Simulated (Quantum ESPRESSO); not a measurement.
# ZnS: band edges, effective masses and transport, part 3 of 5

How do electrons and holes move in ZnS? Find the band edges, their curvature and the transport coefficients against doping.

Quantum ESPRESSO 7.5; DFT PBEsol, scalar-relativistic, plane waves, GBRV ultrasoft pseudopotentials.

So far, gap on the ground-state mesh (eV): step 2 (a first look on a coarse mesh) 1.95; step 3 (relaxation) 2.10. The relaxed cell has a = 5.351 Å (conventional setting).

## (4) Ground state

The self-consistent density of the unstrained cell, on which its band runs build.

File scf.in:

```
 &control
    calculation='scf',
    prefix='x',
    outdir='./tmp',
    pseudo_dir='./pseudo',
    tprnfor=.true.,
    tstress=.true.,
 /
 &system
    ibrav=0,
    nat=2,
    ntyp=2,
    ecutwfc=45.0,
    ecutrho=270.0,
    occupations='fixed',
    nbnd=15,
 /
 &electrons
    conv_thr=1.0d-12,
    mixing_beta=0.7,
    electron_maxstep=100,
 /
ATOMIC_SPECIES
 S      32.0600  S.upf
 Zn     65.3800  Zn.upf
CELL_PARAMETERS angstrom
     0.000000000    2.675341772    2.675341772
     2.675341772    0.000000000    2.675341772
     2.675341772    2.675341772    0.000000000
ATOMIC_POSITIONS crystal
 S      0.000000000   0.000000000   0.000000000
 Zn     0.250000000   0.250000000   0.250000000
K_POINTS automatic
 8 8 8 0 0 0
```

Command:

```
OMP_NUM_THREADS=1 mpirun -n 4 pw.x -nk 4 -in scf.in > scf.out
```

The program printed:

```text
[banner, memory and clock lines left out]
Program PWSCF v.7.5

     Message from routine setup:
     using ibrav=0 with symmetry is DISCOURAGED, use correct ibrav instead

     G-vector sticks info

     bravais-lattice index     =            0
     lattice parameter (alat)  =       7.1498  a.u.
     unit-cell volume          =     258.4428 (a.u.)^3
     number of atoms/cell      =            2
     number of atomic types    =            2
     number of electrons       =        26.00
     number of Kohn-Sham states=           15
     kinetic-energy cutoff     =      45.0000  Ry
     charge density cutoff     =     270.0000  Ry
     scf convergence threshold =      1.0E-12
     mixing beta               =       0.7000
     number of iterations used =            8  plain     mixing
     Exchange-correlation= SLA  PW   PSX  PSC
                           (   1   4  10   8   0   0   0)

     celldm(1)=   7.149788  celldm(2)=   0.000000  celldm(3)=   0.000000
     celldm(4)=   0.000000  celldm(5)=   0.000000  celldm(6)=   0.000000

     crystal axes: (cart. coord. in units of alat)
               a(1) = (   0.000000   0.707107   0.707107 )
               a(2) = (   0.707107   0.000000   0.707107 )
               a(3) = (   0.707107   0.707107   0.000000 )

     reciprocal axes: (cart. coord. in units 2 pi/alat)
               b(1) = ( -0.707107  0.707107  0.707107 )
               b(2) = (  0.707107 -0.707107  0.707107 )
               b(3) = (  0.707107  0.707107 -0.707107 )

     PseudoPot. # 1 for S  read from file:
     ./pseudo/S.upf
     Pseudo is Ultrasoft + core correction, Zval =  6.0
     Using radial grid of  907 points,  6 beta functions with:
                l(1) =   0
                l(2) =   0
                l(3) =   1
                l(4) =   1
                l(5) =   2
                l(6) =   2
     Q(r) pseudized with  8 coefficients,  rinner =    1.300   1.300   1.300
                                                       1.300   1.300

     PseudoPot. # 2 for Zn read from file:
     ./pseudo/Zn.upf
     Pseudo is Ultrasoft, Zval = 20.0
     Using radial grid of  943 points,  6 beta functions with:
                l(1) =   0
                l(2) =   0
                l(3) =   1
                l(4) =   1
                l(5) =   2
                l(6) =   2
     Q(r) pseudized with  8 coefficients,  rinner =    1.100   1.100   1.100
                                                       1.100   1.100

     atomic species   valence    mass     pseudopotential
     S                 6.00    32.06000     S ( 1.00)
     Zn               20.00    65.38000     Zn( 1.00)

     24 Sym. Ops. (no inversion) found

   Cartesian axes

     site n.     atom                  positions (alat units)
         1        S      tau(   1) = (   0.0000000   0.0000000   0.0000000  )
         2        Zn     tau(   2) = (   0.3535534   0.3535534   0.3535534  )

     number of k points=    29
                       cart. coord. in units 2pi/alat
        k(    1) = (   0.0000000   0.0000000   0.0000000), wk =   0.0039062
        k(    2) = (   0.0883883   0.0883883  -0.0883883), wk =   0.0312500
        k(    3) = (   0.1767767   0.1767767  -0.1767767), wk =   0.0312500
        k(    4) = (   0.2651650   0.2651650  -0.2651650), wk =   0.0312500
        k(    5) = (  -0.3535534  -0.3535534   0.3535534), wk =   0.0156250
        k(    6) = (   0.1767767   0.0000000   0.0000000), wk =   0.0234375
        k(    7) = (   0.2651650   0.0883883  -0.0883883), wk =   0.0937500
        k(    8) = (   0.3535534   0.1767767  -0.1767767), wk =   0.0937500
        k(    9) = (  -0.2651650  -0.4419417   0.4419417), wk =   0.0937500
        k(   10) = (  -0.1767767  -0.3535534   0.3535534), wk =   0.0937500
        k(   11) = (  -0.0883883  -0.2651650   0.2651650), wk =   0.0937500
        k(   12) = (   0.0000000  -0.1767767   0.1767767), wk =   0.0468750
        k(   13) = (   0.3535534   0.0000000   0.0000000), wk =   0.0234375
        k(   14) = (   0.4419417   0.0883883  -0.0883883), wk =   0.0937500
        k(   15) = (  -0.1767767  -0.5303301   0.5303301), wk =   0.0937500
        k(   16) = (  -0.0883883  -0.4419417   0.4419417), wk =   0.0937500
[...]
k(   22) = (   0.3535534   0.1767767   0.0000000), wk =   0.0937500
        k(   23) = (  -0.2651650  -0.4419417   0.6187184), wk =   0.1875000
        k(   24) = (  -0.1767767  -0.3535534   0.5303301), wk =   0.0937500
        k(   25) = (  -0.1767767  -0.5303301   0.7071068), wk =   0.0937500
        k(   26) = (  -0.0883883  -0.4419417   0.6187184), wk =   0.1875000
        k(   27) = (   0.0000000  -0.3535534   0.5303301), wk =   0.0937500
        k(   28) = (  -0.7071068   0.1767767  -0.0000000), wk =   0.0468750
        k(   29) = (  -0.7071068   0.3535534   0.0000000), wk =   0.0234375

     Dense  grid:    19579 G-vectors     FFT dimensions: (  40,  40,  40)

     Smooth grid:    10489 G-vectors     FFT dimensions: (  32,  32,  32)

     Initial potential from superposition of free atoms

     starting charge      25.9998, renormalised to      26.0000
     Starting wfcs are   17 randomized atomic wfcs

     per-process dynamical memory:    32.8 Mb

     Self-consistent Calculation

     iteration #  1     ecut=    45.00 Ry     beta= 0.70
     Davidson diagonalization with overlap
     ethr =  1.00E-02,  avg # of iterations =  3.4

     Threshold (ethr) on eigenvalues was too large:
     Diagonalizing with lowered threshold

     Davidson diagonalization with overlap
     ethr =  3.76E-04,  avg # of iterations =  2.0

     total energy              =    -485.32961742 Ry
     estimated scf accuracy    <       0.09777077 Ry

     iteration #  2     ecut=    45.00 Ry     beta= 0.70
     Davidson diagonalization with overlap
     ethr =  3.76E-04,  avg # of iterations =  2.4

     total energy              =    -485.35191966 Ry
     estimated scf accuracy    <       0.08962856 Ry

     iteration #  3     ecut=    45.00 Ry     beta= 0.70
     Davidson diagonalization with overlap
     ethr =  3.45E-04,  avg # of iterations =  2.0

     total energy              =    -485.37101862 Ry
     estimated scf accuracy    <       0.00237150 Ry

     iteration #  4     ecut=    45.00 Ry     beta= 0.70
     Davidson diagonalization with overlap
     ethr =  9.12E-06,  avg # of iterations =  4.1

     total energy              =    -485.37162287 Ry
     estimated scf accuracy    <       0.00015572 Ry

     iteration #  5     ecut=    45.00 Ry     beta= 0.70
     Davidson diagonalization with overlap
     ethr =  5.99E-07,  avg # of iterations =  2.4

[...]
iteration #  7     ecut=    45.00 Ry     beta= 0.70
     Davidson diagonalization with overlap
     ethr =  4.25E-10,  avg # of iterations =  4.6

     total energy              =    -485.37163960 Ry
     estimated scf accuracy    <       0.00000006 Ry

     iteration #  8     ecut=    45.00 Ry     beta= 0.70
     Davidson diagonalization with overlap
     ethr =  2.48E-10,  avg # of iterations =  2.0

     total energy              =    -485.37163962 Ry
     estimated scf accuracy    <          5.5E-10 Ry

     iteration #  9     ecut=    45.00 Ry     beta= 0.70
     Davidson diagonalization with overlap
     ethr =  2.11E-12,  avg # of iterations =  5.2

     total energy              =    -485.37163962 Ry
     estimated scf accuracy    <          1.9E-10 Ry

     iteration # 10     ecut=    45.00 Ry     beta= 0.70
     Davidson diagonalization with overlap
     ethr =  7.48E-13,  avg # of iterations =  2.0

     total energy              =    -485.37163962 Ry
     estimated scf accuracy    <          4.0E-12 Ry

     iteration # 11     ecut=    45.00 Ry     beta= 0.70
     Davidson diagonalization with overlap
     ethr =  1.00E-13,  avg # of iterations =  2.8

     total energy              =    -485.37163962 Ry
     estimated scf accuracy    <          1.5E-12 Ry

     iteration # 12     ecut=    45.00 Ry     beta= 0.70
     Davidson diagonalization with overlap
     ethr =  1.00E-13,  avg # of iterations =  1.0

     End of self-consistent calculation

          k = 0.0000 0.0000 0.0000 (  1363 PWs)   bands (ev):

  -117.5876 -71.9167 -71.9167 -71.9167  -6.2974   0.5776   0.5776   0.5776
     1.1142   1.1142   7.0744   7.0744   7.0744   9.1695  13.3226

          k = 0.0884 0.0884-0.0884 (  1315 PWs)   bands (ev):

  -117.5875 -71.9165 -71.9165 -71.9165  -6.1723   0.5745   0.6002   0.6002
     1.1123   1.1123   5.9119   6.9161   6.9161  10.0053  13.2420

          k = 0.1768 0.1768-0.1768 (  1329 PWs)   bands (ev):

  -117.5875 -71.9167 -71.9166 -71.9166  -5.8439   0.6111   0.6493   0.6493
     1.1154   1.1154   4.1280   6.5736   6.5736  10.5112  13.9376

          k = 0.2652 0.2652-0.2652 (  1323 PWs)   bands (ev):

  -117.5875 -71.9166 -71.9166 -71.9166  -5.4675   0.6879   0.6879   0.8211
     1.1338   1.1338   2.5432   6.2698   6.2698  10.3989  13.9422

          k =-0.3536-0.3536 0.3536 (  1308 PWs)   bands (ev):

  -117.5875 -71.9166 -71.9165 -71.9165  -5.2929   0.7000   0.7000   1.1469
     1.1469   1.3174   1.5175   6.1520   6.1520  10.3137  13.8531

          k = 0.1768 0.0000 0.0000 (  1315 PWs)   bands (ev):

  -117.5875 -71.9166 -71.9165 -71.9165  -6.1306   0.5517   0.6191   0.6191
     1.0957   1.1263   5.9742   6.6344   6.6344  10.3850  12.5940

          k = 0.2652 0.0884-0.0884 (  1329 PWs)   bands (ev):

  -117.5875 -71.9167 -71.9166 -71.9165  -5.8690   0.5534   0.6704   0.6710
     1.0865   1.1373   4.6342   6.2310   6.3133  11.1087  12.5030

          k = 0.3536 0.1768-0.1768 (  1327 PWs)   bands (ev):

  -117.5875 -71.9167 -71.9166 -71.9166  -5.5027   0.6407   0.7173   0.7600
     1.1137   1.1501   3.0814   5.8689   5.9447  11.1227  13.2383

          k =-0.2652-0.4419 0.4419 (  1320 PWs)   bands (ev):

  -117.5875 -71.9167 -71.9166 -71.9166  -5.2500   0.6947   0.7337   1.0337
     1.1501   1.2703   1.8667   5.4953   5.9065  11.0402  13.2822

          k =-0.1768-0.3536 0.3536 (  1311 PWs)   bands (ev):

  -117.5875 -71.9166 -71.9166 -71.9165  -5.3085   0.7005   0.7216   0.9621
     1.1233   1.1833   2.2142   5.3626   6.1314  11.1046  13.4442

          k =-0.0884-0.2652 0.2652 (  1327 PWs)   bands (ev):

  -117.5875 -71.9166 -71.9166 -71.9166  -5.6285   0.6547   0.6814   0.6955
     1.0965   1.1467   3.5736   5.5564   6.5170  11.2245  13.6627

          k = 0.0000-0.1768 0.1768 (  1321 PWs)   bands (ev):

  -117.5875 -71.9166 -71.9165 -71.9165  -5.9786   0.5750   0.6282   0.6452
     1.0966   1.1268   5.0149   6.1534   6.8590  10.8046  13.0412

          k = 0.3536 0.0000 0.0000 (  1331 PWs)   bands (ev):

  -117.5875 -71.9167 -71.9166 -71.9166  -5.6919   0.5066   0.7334   0.7334
     1.0683   1.1554   4.4342   5.7543   5.7543  11.3739  11.6295

          k = 0.4419 0.0884-0.0884 (  1315 PWs)   bands (ev):

  -117.5875 -71.9166 -71.9166 -71.9165  -5.3919   0.5431   0.7951   0.8057
     1.1058   1.1681   3.4494   5.1954   5.4180  11.2290  11.9942

          k =-0.1768-0.5303 0.5303 (  1314 PWs)   bands (ev):

  -117.5875 -71.9167 -71.9166 -71.9166  -5.1377   0.6483   0.8195   0.9290
     1.1614   1.2800   2.4181   4.5299   5.3760  11.2643  13.0116

          k =-0.0884-0.4419 0.4419 (  1314 PWs)   bands (ev):

  -117.5875 -71.9166 -71.9166 -71.9166  -5.1081   0.6928   0.8011   1.0485
     1.1268   1.3358   2.1807   4.1439   5.6479  11.5457  13.4880

          k = 0.0000-0.3536 0.3536 (  1320 PWs)   bands (ev):

[...]
k = 0.5303-0.0000 0.0000 (  1303 PWs)   bands (ev):

[...]
k =-0.0884-0.6187 0.6187 (  1312 PWs)   bands (ev):

[...]
k = 0.0000-0.5303 0.5303 (  1306 PWs)   bands (ev):

[...]
k =-0.7071 0.0000 0.0000 (  1298 PWs)   bands (ev):

[...]
k = 0.3536 0.1768 0.0000 (  1322 PWs)   bands (ev):

  -117.5875 -71.9166 -71.9166 -71.9166  -5.5855   0.5823   0.7169   0.7438
     1.0876   1.1554   3.8315   5.2520   6.1134  11.8624  12.3223

          k =-0.2652-0.4419 0.6187 (  1313 PWs)   bands (ev):

  -117.5875 -71.9166 -71.9166 -71.9165  -5.2699   0.6854   0.7480   0.8850
     1.1311   1.1870   2.7260   4.7080   5.7196  11.9464  12.9396

          k =-0.1768-0.3536 0.5303 (  1316 PWs)   bands (ev):

  -117.5875 -71.9166 -71.9166 -71.9166  -5.1276   0.7074   0.7725   1.0452
     1.1262   1.3983   1.9626   4.5906   5.5161  11.9264  12.8462

          k =-0.1768-0.5303 0.7071 (  1314 PWs)   bands (ev):

  -117.5875 -71.9166 -71.9166 -71.9165  -5.1478   0.5983   0.8262   0.9047
     1.1641   1.2143   2.8567   4.5596   5.0359  11.4841  12.0230

          k =-0.0884-0.4419 0.6187 (  1312 PWs)   bands (ev):

  -117.5875 -71.9166 -71.9166 -71.9166  -5.0035   0.6789   0.8488   1.0026
     1.1291   1.4444   2.3116   4.0099   4.8678  11.8105  13.0199

          k = 0.0000-0.3536 0.5303 (  1318 PWs)   bands (ev):

  -117.5875 -71.9167 -71.9166 -71.9166  -5.0580   0.7101   0.8067   1.0373
     1.1061   1.3525   2.4180   3.8953   5.2070  12.2086  13.3295

          k =-0.7071 0.1768-0.0000 (  1302 PWs)   bands (ev):

  -117.5875 -71.9166 -71.9166 -71.9165  -4.9508   0.6026   0.9080   0.9635
     1.1648   1.4429   2.3233   4.4053   4.4438  11.1532  11.8568

          k =-0.7071 0.3536 0.0000 (  1316 PWs)   bands (ev):

  -117.5875 -71.9166 -71.9166 -71.9166  -4.9475   0.7050   0.8800   1.0396
     1.0724   1.5475   2.2902   4.1226   4.1997  12.6203  13.1771

     highest occupied, lowest unoccupied level (ev):     7.0744    9.1695

!    total energy              =    -485.37163962 Ry
     estimated scf accuracy    <          6.1E-14 Ry

     The total energy is the sum of the following terms:
     one-electron contribution =    -450.91615481 Ry
     hartree contribution      =     232.43235027 Ry
     xc contribution           =     -50.15420454 Ry
     ewald contribution        =    -216.73363055 Ry

     convergence has been achieved in  12 iterations

     Forces acting on atoms (cartesian axes, Ry/au):

     atom    1 type  1   force =     0.00000000    0.00000000   -0.00000000
     atom    2 type  2   force =    -0.00000000    0.00000000    0.00000000

     Total force =     0.000000     Total SCF correction =     0.000000

     Computing stress (Cartesian axis) and pressure

          total   stress  (Ry/bohr**3)                   (kbar)     P=        0.50
   0.00000342   0.00000000   0.00000000            0.50        0.00        0.00
   0.00000000   0.00000342  -0.00000000            0.00        0.50       -0.00
  -0.00000000  -0.00000000   0.00000342           -0.00       -0.00        0.50

     XML data file, charge density, pseudopotentials, collected wavefunctions
```

Wall time 5 s (4 MPI ranks of Arm Neoverse V1, shared host); peak memory 0.08 GiB; 20 s of CPU time.

At this level the gap is 2.10 eV on the k-mesh of the self-consistent run, which can miss the band edges.

(Part 3 of 5 ends here.)

[Launcher and loader lines and one remark on files are left out of these logs.]

[Logs are printed without paths, hosts, clocks, repeated set-up lines and the standing remarks that a program may print on its own settings, such as how far it seeks lower states.]

[Hosts, paths, dates, database ids (printed as entryN), source tags and the programs' standing remarks are cut or masked in the printed files.]
